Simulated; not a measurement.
Related calculations, starting from WSO (2H monolayer (Janus)).

The cell holds 3 atoms: 1 W, 1 O and 1 S. Cell: a = 3.005 Å, b = 3.005 Å, c = 28.800 Å, α = 90.0°, β = 90.0°, γ = 120.0°. Vacuum lies along c.

```xyz
3
Lattice="3.0054 0.0000 0.0000 -1.5027 2.6028 0.0000 0.0000 0.0000 28.8000" Properties=species:S:1:pos:R:3
W     0.0000    1.7352   14.6345
O     1.5027    0.8676   15.8003
S     1.5027    0.8676   12.9997
```

The structure was relaxed with PBE. The runs that relaxed it are not among those shown. Spin-orbit coupling is left out unless a run names it.

G0W0 on PBE, 6×6×1 mesh, PAW set soft_1 files, bands and screening cutoff raised together. Program: an electronic-structure code.

| run | 1000 / bands | G0W0 gap (eV) |
| --- | --- | --- |
| 815 bands, 135 eV | 1.227 | 2.406 |
| 449 bands, 90 eV | 2.227 | 2.393 |
| 84 bands, 27 eV | 11.9 | 2.633 |

Fit the values against 1000 / bands by a straight line and predict the withheld run, 215 bands, 54 eV (1000 / bands = 4.651). How good is the prediction?

Least squares: the means are x = 5.12 and y = 2.478 eV; Σ(x − x̄)(y − ȳ) = 1.579 and Σ(x − x̄)² = 69.56, so the slope is 0.02269.

G0W0: 2.361 +0.0227 x eV, with an r.m.s. residual of 0.015 eV. It predicts 2.467 eV; the run gave 2.436 eV, a miss of −0.031 eV, 13 % of the range of the series.

With all rows in place the slope between neighbours lies between -0.01285 and +0.02715, so the series is no line and its intercept is not to be trusted.

Limits: not at the basis limit; coarse mesh for a sheet; no spin-orbit coupling.

[Paths, hosts, dates, memory and timing lines, banners, echoed tables and standing remarks are left out of the program output.]

Wall times in the study that this comes from, which may hold more runs than are used here (G0W0, PBE, WSO, 3 atoms, k-mesh 6×6×1, cutoff 420 eV, contour deformation), all on 4 threads of Intel Xeon 6975P-C (Granite Rapids), shared host:

| empty bands | screening cutoff | wall time |
| --- | --- | --- |
| 436 | 90 eV | 93 s |
| 202 | 54 eV | 19 s |
| 71 | 27 eV | 6.7 s |
| 802 | 135 eV | 5.3 min |

[Logs are printed without paths, hosts, clocks, repeated set-up lines and the standing remarks that a program may print on its own settings, such as how far it seeks lower states.]

[Runs of the session that timed out or met a known fault of the program may be left out.]

[Cells called generated may have been cut or substituted from an entry of the Crystallography Open Database or the Materials Project.]

[Hosts, paths, dates, database ids (printed as entryN), source tags and the programs' standing remarks are cut or masked in the printed files.]
